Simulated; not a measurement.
## F-SiC-F chair monolayer: dipole of the cell against applied field, fitted and tested on a withheld row

System: F-SiC-F chair monolayer, 2 F, 1 C and 1 Si in the cell. Cell as run: a = 3.153, b = 3.153, c = 21.606 Å, angles 90.0, 90.0, 120.0°, 4 atoms. From the study “F-SiC-F chair monolayer in a perpendicular field”.

Method: plane-wave DFT, PBE-D3(BJ), built-in PAW; response to a field along the normal, atoms held. The program's warnings: xc potential rough in thin density. Semilocal functionals give gaps that are too small, and excitons are not included.

The table, with one value held back:

| applied field (V/Å) | dipole of the cell (e·Å) |
| --- | --- |
| -0.2 | -0.03617 |
| -0.1 | -0.01987 |
| 0 | -0.00357 |
| 0.1 | 0.01272 |
| 0.2 | 0.02902 |
| 0.35 | ? |

**Question.** What dipole of the cell should the row at applied field = 0.35 V/Å hold? Fit a suitable law to the other rows.

**Law.** In a weak field the induced dipole is proportional to the field, so the points should lie on a straight line whose intercept is the permanent dipole. In symbols, p = c0 + c1 F, with dipole of the cell in e·Å.

**Fit.** Least squares on 5 rows: the means are -5.5511e-18 for F and -0.003574 for the value; the sums about the means are Sxx = 0.1 and Sxy = 0.016297. So c1 = Sxy/Sxx = 0.16297 and c0 = -0.003574 − c1 × (-5.5511e-18) = -0.003574.

| applied field (V/Å) | computed | fit | computed − fit |
| --- | --- | --- | --- |
| -0.2 | -0.03617 | -0.036168 | -0.000002 |
| -0.1 | -0.01987 | -0.019871 | 0.000001 |
| 0 | -0.00357 | -0.003574 | 0.000004 |
| 0.1 | 0.01272 | 0.012723 | -0.000003 |
| 0.2 | 0.02902 | 0.029020 | 0.000000 |

The slope, 0.163 e Å²/V, is the response of the cell; times 14.40 eV Å it is a polarisability volume α of 2.35 Å³. Over the cell's area of 8.609 Å², 4πα/A = 3.43 Å, which in a slab model is d (1 − 1/ε).

**Prediction.** At applied field = 0.35 V/Å the law predicts 0.053465 e·Å. The computed value is 0.05346 e·Å, within one unit of its last digit of the prediction. The row lies beyond the fitted rows, so this is an extrapolation. The miss is of the size of the rounding of the printed values.

Wall times in the study that this comes from, which may hold more runs than are used here (PBE-D3(BJ), SiCF2, 4 atoms, k-mesh 18×18×1, cutoff 420 eV), all on 2 threads of Intel Xeon Platinum 8375C at 2.90GHz (Ice Lake), shared host:

| run | runs | wall time |
| --- | --- | --- |
| SCF, bands and DOS | 2 | 28 to 29 s each |
| SCF and bands | 4 | 7.3 to 7.4 s each |

[Hosts, paths, dates, database ids (printed as entryN), source tags and the programs' standing remarks are cut or masked in the printed files.]

[Maps of the electrostatic potential energy from the program leave out the sawtooth potential of an applied field or a dipole correction, so their vacuum need not be flat; planar profiles and work functions include it.]
